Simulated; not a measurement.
## A ladder of settings on C(110) slab, H on both faces (210 atoms)

The cell holds 210 atoms: 150 C and 60 H. Cell: a = 12.611 Å, b = 10.701 Å, c = 16.824 Å, α = 90.0°, β = 90.0°, γ = 90.0°. It derives from C (diamond-structure). diamond-structure C (a = 3.567 A), (110) slab of 5 atomic planes, 5 x 3 surface cells, H on the broken bonds of both faces, 10 A of vacuum; displaced by a Gaussian of 0.02 A. Regions: slab, 150 atoms (150 C); hydrogen, 60 atoms (60 H). Vacuum lies along c.

```
method                                           : Kohn-Sham DFT, PBE+D3(BJ), PAW (set soft_2), plane waves (and 3 further levels or steps)
program                                          : unnamed code
settings of one run                              : cutoff 420 eV, 1×1×1 k-mesh, fixed occupations, threads 4, repeats 1×1×1
cost                                             : 5 runs, 7.1 min in all on 4 threads of Arm Neoverse V1, shared host (the runs of this entry)
notes                                            : One k-point samples the zone, so gaps and level spacings can miss the band edges. The program’s warnings: xc potential rough in thin density. At 210 atoms the run with support functions low takes roughly 1.9 times the time of plane waves (whose run also made extra analyses, so the like-for-like ratio is larger), in 11 SCF cycles against 8. The geometry was built by rule, was displaced at random and isn’t relaxed at this level: its force components are 1.00 eV/Å r.m.s. Beside vacuum, support functions can miss their usual error bounds without a warning.
free energy per atom                             : -183.8405 eV/atom
r.m.s. force component                           : 0.9967 eV/Å
spacing of highest filled and lowest empty level : 2.107 eV
potential in mid-vacuum, over the Fermi level    : 3.165 eV
wall time of the 5 DFT runs                      : 7.1 min
```

No finished run tests a higher cutoff or a denser k-mesh on its own, so convergence there is open. Of the numerical variants, support functions low (0.41 %) stays within 1 % of the reference; cutoff 200 eV (45 %) lies over 1 %. Among the changes of functional, dispersion, potentials or spin set against this reference, functional LDA (no dispersion) moves the forces most, by 167 meV/Å r.m.s. (17 %).

[Logs are printed without paths, hosts, clocks, repeated set-up lines and the standing remarks that a program may print on its own settings, such as how far it seeks lower states.]

[Hosts, paths, dates, database ids (printed as entryN), source tags and the programs' standing remarks are cut or masked in the printed files.]
